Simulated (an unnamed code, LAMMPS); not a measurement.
## Ni53Al47 (at. %) with crystalline order left by the classical run (60 atoms): a reference run and its variants

Density of this cell: 5.67 g/cm³. The cell holds 60 atoms: 32 Ni and 28 Al. Its edges and angles: a = 9.169 Å, b = 9.169 Å, c = 9.169 Å, α = 90.0°, β = 90.0°, γ = 90.0°. 60 atoms (32 Ni, 28 Al) placed at random at 4.73 g/cm³, melted at 2400 K for 10 ps at fixed volume with the EAM Ni-Al-H potential (Angelo, Moody and Baskes, Modell. Simul. Mater. Sci. Eng. 3, 289 (1995)). Quenched from 2400 K to 300 K at 5 K/ps and zero pressure, held 5 ps, then minimised at fixed cell.

Geometry: as in the input.

Reference run: Kohn-Sham DFT, PBE, PAW (set soft_2), plane waves (unnamed code), cutoff 420 eV, k-mesh 2×2×2, methfessel-paxton smearing of 0.15 eV, spin polarised, started with 32 parallel moments, ending at 0.0 μB in the cell.

```
r.m.s. force component                           : 0.2827 eV/Å
pressure                                         : -3.9 GPa
spacing of highest filled and lowest empty level : 0.0104 eV
SCF cycles                                       : 43
time                                             : 5.7 min on 8 threads of Arm Neoverse V1, shared host
```

Variants, in no order:
A. rPW86 exchange with PBE correlation+rVV10
B. cutoff 200 eV
C. Γ point alone
D. cutoff 600 eV
E. support functions low

Q: Order the variants from the smallest to the largest r.m.s. change of the forces.

D, E, A, C, B.

```
                                     variant  Δ force, r.m.s. (meV/Å)  share of r.m.s. force (%)
                            D. cutoff 600 eV                    0.236                     0.0834
                    E. support functions low                    0.408                      0.144
A. rPW86 exchange with PBE correlation+rVV10                     35.3                       12.5
                            C. Γ point alone                      112                       39.5
                            B. cutoff 200 eV                      321                        114
```

In the spin-polarised runs the search for a state of lower energy was switched off. The run was spin polarised, started with 32 parallel moments, ending at 0.0 μB in the cell; the starting moments vanished.

[Logs are printed without paths, hosts, clocks, repeated set-up lines and the standing remarks that a program may print on its own settings, such as how far it seeks lower states.]

[Hosts, paths, dates, database ids (printed as entryN), source tags and the programs' standing remarks are cut or masked in the printed files.]
